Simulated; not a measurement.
# CsKH2 (invented, alpha-NaFeO2 type): doping and the phonons, part 2 of 3

Wanted: phonon shifts of CsKH2 (invented, alpha-NaFeO2 type) against carrier density. The cell was relaxed beforehand at this level; its volume lies 3.5 % under that of the starting entry.

DFT LDA, scalar-relativistic, plane waves, PAW.

So far: Set-up; Tight relaxation; Self-consistent run, charge -0.4 e/cell. The relaxed cell has a = 4.048, c = 20.426 Å (conventional setting).

### Step 4. Phonons, charge -0.4 e/cell

Phonons follow from the second derivative of the energy, found here by linear response.

Contents of input.yaml:

```yaml
crystal:
  lattice:
    - [2.0240501792, 1.1685859158, 6.8085126083]
    - [-2.0240501792, 1.1685859158, 6.8085126083]
    - [0.0, -2.3371718317, 6.8085126083]
  atoms:
    - { symbol: K, position: [1.0, 0.0, 0.0] }
    - { symbol: Cs, position: [0.5, 0.5, 0.5] }
    - { symbol: H, position: [0.2593436373, 0.2593436373, 0.2593436373] }
    - { symbol: H, position: [0.7406563627, 0.7406563627, 0.7406563627] }
total_charge: -0.4
kpoints:
  mp_grid: { grid: [9, 9, 9] }
hamiltonian:
  xc: lda
scf:
  occupations: { method: fermi_dirac, width: 0.05 }
  n_extra_bands: 10
output:
  eigenvalues: true
phonons:
  method: dfpt
```

Command:

```console
$ dft run input.yaml --threads 4 --pin off --max-ram 8192MiB --backend cpu --events-out ev --progress --plain --runs-dir out
```

Numbers of over 12 decimals in the logs are rounded to 6 here.

The program printed:

```text
[...]
Crystal: 4 atoms, lattice volume = 96.624 Å³
Basis set: ecut = 420 eV, 1895 PW (Γ), exchange–correlation on 100×100×100 points (8 copies of the dense FFT grid, shifted against one another)
Bands: 21, of which v1, the nominal top of the filled ones, is band 10 counted from 1 (9 counted from 0)
Symmetry: 12 space group operations
k-points: 205 of 729 (irreducible under 2 space group operations, time reversal used)
[...]
SCF iter   1: F=—  HF=-7031.118761 eV  |F-HF|=—  |Δ(HF+E_count)|=         —  Δρ=1.98e-2  dr2=5.62e-1  ethr=1.77e-3  ⟨swp⟩=6.2  Hψ=25092  notcnv=0  defer=177
[...]
SCF iter  11: F=-7030.893677 eV  HF=-7030.893677 eV  |F-HF|=3.64e-12  |Δ(HF+E_count)|=  2.09e-11  Δρ=4.10e-8  dr2=3.19e-12  ethr=1.00e-12  ⟨swp⟩=11.7  Hψ=23720  notcnv=0
SCF 1 converged in 11 iterations: F = -7030.893677 eV  dr2 = 3.19e-12
[...]
DFPT response loops at Γ: preconditioner auto → Kerker (q_TF=auto, 2.105 Å⁻¹) (partly filled bands, converged f_vac=0.000); β = 1.00, the filter's whole step (`scf.mixing.beta` (0.50) is not read by the response loops under this deck's `scf.mixing.preconditioner`; to damp them name `kerker` or `kerker_dos`, under which they read `scf.mixing.beta`, and type it under 1.00, their step now; both keys bind the ground state too); Broyden in place of MSR1
SCF converged after 11 iterations
Free energy (F): -7030.893677 eV
[...]
Internal energy: -7030.883180 eV  (E = F + TS)
E sigma→0 (E₀):  -7030.888429 eV
Entropy (-TS):   -0.010497 eV (-2.624 meV/atom)
Fermi energy:    6.020976 eV
[...]
--- Band table (eV; the first three rows and the last of 205) ---
  k-point 0: bands = [... 6 lower, -4.0385, -4.0385, 0.9227, 3.3289, 5.4891, 8.6566, 8.6566, 9.2796, ... 7 higher]
  k-point 1: bands = [... 6 lower, -4.2495, -4.0792, 1.1319, 3.1940, 5.8068, 8.2250, 8.9094, 9.3221, ... 7 higher]
  k-point 2: bands = [... 6 lower, -4.7251, -4.1793, 1.6246, 2.9250, 6.4087, 7.6691, 8.3972, 8.8986, ... 7 higher]
  k-point 204: bands = [... 6 lower, -4.2456, -4.0799, 1.9748, 2.1969, 6.7934, 7.8143, 8.1886, 8.8777, ... 7 higher]
--- Phonons (Γ-DFPT): 6 representative perturbations + reference, on 205 of 729 k-points (Σ response iterations 20) ---
  k mesh reduced under 2 symmetry operations, with k and −k counted as one. Each operation leaves every solved perturbation unchanged. A smaller set is not used because it would not reduce the number of displacements times k-points to solve
  ASR residual: 4.749e-5 → 0.000e0 eV/Å²; symmetrization residual: 6.089e-7 eV/Å²
  ASR residual per site (eV/Å²): 1.95e-5 4.75e-5 4.07e-6 4.07e-6
  Γ frequencies (cm⁻¹): 0.00 0.00 0.00 68.97 68.97 112.17 503.94 503.94 513.01 556.25 556.25 717.79
  non-analytic LO–TO correction: not included (Born effective charges unavailable; polar crystals: no LO–TO splitting at Γ)
```

Elapsed: 82 s, on 4 threads of Intel Xeon Platinum 8259CL at 2.50GHz (Skylake/Cascade Lake), shared host; peak memory 1.4 GiB; 5.1 min of CPU time.

Numbers from this step:

```yaml
point_group: -3m
```

### Step 5. Ground state, charge -0.16 e/cell

Edit input.yaml of step 4 so:

```diff
@@ -10,3 +10,3 @@
     - { symbol: H, position: [0.7406563627, 0.7406563627, 0.7406563627] }
-total_charge: -0.4
+total_charge: -0.16
 kpoints:
@@ -19,4 +19,5 @@
 output:
+  forces: true
+  stress: true
   eigenvalues: true
-phonons:
-  method: dfpt
+  populations: true
```

The program printed:

```text
[...]
Crystal: 4 atoms, lattice volume = 96.624 Å³
Basis set: ecut = 420 eV, 1895 PW (Γ), FFT grids on a1−a3, a2−a3, a3
Bands: 21, of which v1, the nominal top of the filled ones, is band 10 counted from 1 (9 counted from 0)
Symmetry: 12 space group operations
[...]
k-points: 85 of 729
[...]
k-point 2: bands = [... 6 lower, -4.7957, -4.2627, 1.7418, 3.0162, 6.4482, 7.7058, 8.4922, 9.0542, ... 7 higher]
  k-point 84: bands = [... 6 lower, -4.3274, -4.1638, 2.0938, 2.2859, 6.8058, 7.9039, 8.2424, 9.0301, ... 7 higher]
--- Löwdin populations: 4 sites ---
  site symbol       q [e]
     0      K      8.4492
     1     Cs      8.3357
     2      H      1.5802
     3      H      1.5802
  spilling = 0.010654 (of n_electrons = 20.160000)
[key lines of the parts left out:]
SCF converged after 8 iterations
Free energy (F): -7032.318607 eV
Fermi energy:    5.819929 eV
P = ⅓ Tr σ = -1.0451 GPa (-10.451 kbar)
```

Elapsed: 3.8 s, on 4 threads; peak memory 0.53 GiB.

### Step 6. Phonons, charge -0.16 e/cell

Edit input.yaml of step 5 so:

```diff
@@ -19,5 +19,4 @@
 output:
-  forces: true
-  stress: true
   eigenvalues: true
-  populations: true
+phonons:
+  method: dfpt
```

The program printed:

```text
[...]
Crystal: 4 atoms, lattice volume = 96.624 Å³
Basis set: ecut = 420 eV, 1895 PW (Γ), exchange–correlation on 100×100×100 points (8 copies of the dense FFT grid, shifted against one another)
Bands: 21, of which v1, the nominal top of the filled ones, is band 10 counted from 1 (9 counted from 0)
Symmetry: 12 space group operations
k-points: 205 of 729 (irreducible under 2 space group operations, time reversal used)
[...]
k-point 1: bands = [... 6 lower, -4.3310, -4.1632, 1.2511, 3.2858, 5.8585, 8.2173, 8.8942, 9.4459, ... 7 higher]
  k-point 2: bands = [... 6 lower, -4.7957, -4.2626, 1.7418, 3.0162, 6.4482, 7.7059, 8.4922, 9.0542, ... 7 higher]
  k-point 204: bands = [... 6 lower, -4.3274, -4.1638, 2.0938, 2.2859, 6.8059, 7.9039, 8.2425, 9.0301, ... 7 higher]
[...]
ASR residual: 4.193e-5 → 0.000e0 eV/Å²; symmetrization residual: 6.812e-7 eV/Å²
  ASR residual per site (eV/Å²): 4.04e-5 4.19e-5 8.86e-6 8.86e-6
[...]
[key lines of the parts left out:]
SCF converged after 11 iterations
Free energy (F): -7032.318607 eV
Fermi energy:    5.819954 eV
```

Elapsed: 78 s, on 4 threads; peak memory 1.4 GiB.

### Step 7. Ground state, charge -0.04 e/cell

Edit input.yaml of step 6 so:

```diff
@@ -10,3 +10,3 @@
     - { symbol: H, position: [0.7406563627, 0.7406563627, 0.7406563627] }
-total_charge: -0.16
+total_charge: -0.04
 kpoints:
@@ -19,4 +19,5 @@
 output:
+  forces: true
+  stress: true
   eigenvalues: true
-phonons:
-  method: dfpt
+  populations: true
```

The program printed:

```text
[...]
Crystal: 4 atoms, lattice volume = 96.624 Å³
Basis set: ecut = 420 eV, 1895 PW (Γ), FFT grids on a1−a3, a2−a3, a3
Bands: 21, of which v1, the nominal top of the filled ones, is band 10 counted from 1 (9 counted from 0)
Symmetry: 12 space group operations
[...]
k-points: 85 of 729
[...]
k-point 2: bands = [... 6 lower, -4.8163, -4.3054, 1.8033, 3.0645, 6.4710, 7.7277, 8.5428, 9.1366, ... 7 higher]
  k-point 84: bands = [... 6 lower, -4.3692, -4.2069, 2.1556, 2.3345, 6.8163, 7.9382, 8.2862, 9.0606, ... 7 higher]
--- Löwdin populations: 4 sites ---
  site symbol       q [e]
     0      K      8.4077
     1     Cs      8.3028
     2      H      1.5788
     3      H      1.5788
  spilling = 0.008575 (of n_electrons = 20.040000)
[key lines of the parts left out:]
SCF converged after 7 iterations
Free energy (F): -7033.005349 eV
Fermi energy:    5.609013 eV
P = ⅓ Tr σ = -0.2757 GPa (-2.757 kbar)
```

Wall time 2.7 s (4 threads); peak memory 0.53 GiB.

### Step 8. Phonons, charge -0.04 e/cell

Edit input.yaml of step 7 so:

```diff
@@ -19,5 +19,4 @@
 output:
-  forces: true
-  stress: true
   eigenvalues: true
-  populations: true
+phonons:
+  method: dfpt
```

The program printed:

```text
[...]
Crystal: 4 atoms, lattice volume = 96.624 Å³
Basis set: ecut = 420 eV, 1895 PW (Γ), exchange–correlation on 100×100×100 points (8 copies of the dense FFT grid, shifted against one another)
Bands: 21, of which v1, the nominal top of the filled ones, is band 10 counted from 1 (9 counted from 0)
Symmetry: 12 space group operations
k-points: 205 of 729 (irreducible under 2 space group operations, time reversal used)
[...]
k-point 1: bands = [... 6 lower, -4.3725, -4.2060, 1.3138, 3.3347, 5.8883, 8.2155, 8.8855, 9.5068, ... 7 higher]
  k-point 2: bands = [... 6 lower, -4.8161, -4.3051, 1.8032, 3.0645, 6.4712, 7.7279, 8.5428, 9.1365, ... 7 higher]
  k-point 204: bands = [... 6 lower, -4.3690, -4.2066, 2.1556, 2.3345, 6.8165, 7.9383, 8.2862, 9.0608, ... 7 higher]
[...]
ASR residual: 1.843e-5 → 0.000e0 eV/Å²; symmetrization residual: 6.606e-7 eV/Å²
  ASR residual per site (eV/Å²): 1.84e-5 1.40e-5 5.09e-6 5.09e-6
[...]
[key lines of the parts left out:]
SCF converged after 11 iterations
Free energy (F): -7033.005349 eV
Fermi energy:    5.609141 eV
```

Elapsed: 80 s, on 4 threads; peak memory 1.4 GiB.

### Step 9. Ground state, charge 0 e/cell

Edit input.yaml of step 8 so:

```diff
@@ -10,3 +10,2 @@
     - { symbol: H, position: [0.7406563627, 0.7406563627, 0.7406563627] }
-total_charge: -0.04
 kpoints:
@@ -19,4 +18,5 @@
 output:
+  forces: true
+  stress: true
   eigenvalues: true
-phonons:
-  method: dfpt
+  populations: true
```

The program printed:

```text
[...]
Crystal: 4 atoms, lattice volume = 96.624 Å³
Basis set: ecut = 420 eV, 1895 PW (Γ), FFT grids on a1−a3, a2−a3, a3
Bands: 20, of which v1, the nominal top of the filled ones, is band 10 counted from 1 (9 counted from 0)
Symmetry: 12 space group operations
[...]
k-points: 85 of 729
[...]
k-point 2: bands = [... 6 lower, -4.8212, -4.3197, 1.8240, 3.0808, 6.4793, 7.7358, 8.5603, 9.1648, ... 6 higher]
  k-point 84: bands = [... 6 lower, -4.3832, -4.2213, 2.1763, 2.3511, 6.8206, 7.9480, 8.3036, 9.0535, ... 6 higher]
--- Löwdin populations: 4 sites ---
  site symbol       q [e]
     0      K      8.3940
     1     Cs      8.2924
     2      H      1.5782
     3      H      1.5782
  spilling = 0.007853 (of n_electrons = 20.000000)
[key lines of the parts left out:]
SCF converged after 6 iterations
Free energy (F): -7033.226852 eV
Fermi energy:    4.483151 eV
P = ⅓ Tr σ = -0.0022 GPa (-0.022 kbar)
```

Elapsed: 2.4 s, on 4 threads; peak memory 0.52 GiB.

At this level the gap is 2.08 eV on the k-mesh of the self-consistent run, which can miss the band edges.

### Step 10. Phonons, charge 0 e/cell

Edit input.yaml of step 9 so:

```diff
@@ -18,5 +18,4 @@
 output:
-  forces: true
-  stress: true
   eigenvalues: true
-  populations: true
+phonons:
+  method: dfpt
```

The program printed:

```text
[...]
Crystal: 4 atoms, lattice volume = 96.624 Å³
Basis set: ecut = 420 eV, 1895 PW (Γ), exchange–correlation on 100×100×100 points (8 copies of the dense FFT grid, shifted against one another)
Bands: 20, of which v1, the nominal top of the filled ones, is band 10 counted from 1 (9 counted from 0)
Symmetry: 12 space group operations
k-points: 205 of 729 (irreducible under 2 space group operations, time reversal used)
[...]
k-point 1: bands = [... 6 lower, -4.3868, -4.2207, 1.3350, 3.3512, 5.8988, 8.2150, 8.8821, 9.5275, ... 6 higher]
  k-point 2: bands = [... 6 lower, -4.8212, -4.3197, 1.8240, 3.0807, 6.4793, 7.7358, 8.5603, 9.1648, ... 6 higher]
  k-point 204: bands = [... 6 lower, -4.3832, -4.2214, 2.1763, 2.3511, 6.8206, 7.9479, 8.3035, 9.0535, ... 6 higher]
[...]
ASR residual: 1.727e-5 → 0.000e0 eV/Å²; symmetrization residual: 7.873e-7 eV/Å²
  ASR residual per site (eV/Å²): 7.38e-7 1.73e-5 2.04e-6 2.04e-6
[...]
[key lines of the parts left out:]
SCF converged after 9 iterations
Free energy (F): -7033.226852 eV
Fermi energy:    4.483128 eV
```

The job ended after 76 s (4 threads; peak memory 1.4 GiB; 4.7 min of CPU time).

### Step 11. Self-consistent run, charge 0.04 e/cell

Edit input.yaml of step 10 so:

```diff
@@ -10,2 +10,3 @@
     - { symbol: H, position: [0.7406563627, 0.7406563627, 0.7406563627] }
+total_charge: 0.04
 kpoints:
@@ -18,4 +19,5 @@
 output:
+  forces: true
+  stress: true
   eigenvalues: true
-phonons:
-  method: dfpt
+  populations: true
```

The program printed:

```text
[...]
Crystal: 4 atoms, lattice volume = 96.624 Å³
Basis set: ecut = 420 eV, 1895 PW (Γ), FFT grids on a1−a3, a2−a3, a3
Bands: 20, of which v1, the nominal top of the filled ones, is band 10 counted from 1 (9 counted from 0)
Symmetry: 12 space group operations
[...]
k-points: 85 of 729
[...]
k-point 2: bands = [... 6 lower, -4.8083, -4.3031, 1.8124, 3.0604, 6.4971, 7.7531, 8.5673, 9.1758, ... 6 higher]
  k-point 84: bands = [... 6 lower, -4.3667, -4.2048, 2.1636, 2.3379, 6.8356, 7.9576, 8.3191, 9.0713, ... 6 higher]
--- Löwdin populations: 4 sites ---
  site symbol       q [e]
     0      K      8.3901
     1     Cs      8.2869
     2      H      1.5647
     3      H      1.5647
  spilling = 0.007692 (of n_electrons = 19.960000)
[key lines of the parts left out:]
SCF converged after 8 iterations
Free energy (F): -7033.363136 eV
Fermi energy:    3.330577 eV
P = ⅓ Tr σ = 0.1927 GPa (1.927 kbar)
```

The job ended after 2.9 s (4 threads; peak memory 0.52 GiB).

### Step 12. Phonons, charge 0.04 e/cell

Edit input.yaml of step 11 so:

```diff
@@ -19,5 +19,4 @@
 output:
-  forces: true
-  stress: true
   eigenvalues: true
-  populations: true
+phonons:
+  method: dfpt
```

The program printed:

```text
[...]
Crystal: 4 atoms, lattice volume = 96.624 Å³
Basis set: ecut = 420 eV, 1895 PW (Γ), exchange–correlation on 100×100×100 points (8 copies of the dense FFT grid, shifted against one another)
Bands: 20, of which v1, the nominal top of the filled ones, is band 10 counted from 1 (9 counted from 0)
Symmetry: 12 space group operations
k-points: 205 of 729 (irreducible under 2 space group operations, time reversal used)
[...]
k-point 1: bands = [... 6 lower, -4.3703, -4.2042, 1.3254, 3.3300, 5.9161, 8.2335, 8.8985, 9.5404, ... 6 higher]
  k-point 2: bands = [... 6 lower, -4.8083, -4.3031, 1.8124, 3.0604, 6.4971, 7.7531, 8.5674, 9.1759, ... 6 higher]
  k-point 204: bands = [... 6 lower, -4.3667, -4.2048, 2.1637, 2.3379, 6.8356, 7.9576, 8.3191, 9.0713, ... 6 higher]
[...]
ASR residual: 1.331e-5 → 0.000e0 eV/Å²; symmetrization residual: 7.999e-7 eV/Å²
  ASR residual per site (eV/Å²): 1.33e-5 1.04e-5 6.62e-6 6.62e-6
[...]
[key lines of the parts left out:]
SCF converged after 11 iterations
Free energy (F): -7033.363136 eV
Fermi energy:    3.330608 eV
```

Run time: 79 s. Hardware: 4 threads; peak memory 1.4 GiB.

### Step 13. Ground state, charge 0.16 e/cell

Edit input.yaml of step 12 so:

```diff
@@ -10,3 +10,3 @@
     - { symbol: H, position: [0.7406563627, 0.7406563627, 0.7406563627] }
-total_charge: 0.04
+total_charge: 0.16
 kpoints:
@@ -19,4 +19,5 @@
 output:
+  forces: true
+  stress: true
   eigenvalues: true
-phonons:
-  method: dfpt
+  populations: true
```

The program printed:

```text
[...]
Crystal: 4 atoms, lattice volume = 96.624 Å³
Basis set: ecut = 420 eV, 1895 PW (Γ), FFT grids on a1−a3, a2−a3, a3
Bands: 20, of which v1, the nominal top of the filled ones, is band 10 counted from 1 (9 counted from 0)
Symmetry: 12 space group operations
[...]
k-points: 85 of 729
[...]
k-point 2: bands = [... 6 lower, -4.7622, -4.2484, 1.7756, 2.9981, 6.5524, 7.8069, 8.5894, 9.2079, ... 6 higher]
  k-point 84: bands = [... 6 lower, -4.3122, -4.1502, 2.1238, 2.2968, 6.8839, 7.9863, 8.3676, 9.1280, ... 6 higher]
--- Löwdin populations: 4 sites ---
  site symbol       q [e]
     0      K      8.3783
     1     Cs      8.2698
     2      H      1.5245
     3      H      1.5245
  spilling = 0.007209 (of n_electrons = 19.840000)
[key lines of the parts left out:]
SCF converged after 8 iterations
Free energy (F): -7033.750365 eV
Fermi energy:    3.142412 eV
P = ⅓ Tr σ = 0.8244 GPa (8.244 kbar)
```

Run time: 3 s. Hardware: 4 threads; peak memory 0.52 GiB; 9.9 s of CPU time.

(Part 2 of 3 ends here.)

[Launcher and loader lines and one remark on files are left out of these logs.]

[Logs are printed without paths, hosts, clocks, repeated set-up lines and the standing remarks that a program may print on its own settings, such as how far it seeks lower states.]

[Hosts, paths, dates, database ids (printed as entryN), source tags and the programs' standing remarks are cut or masked in the printed files.]
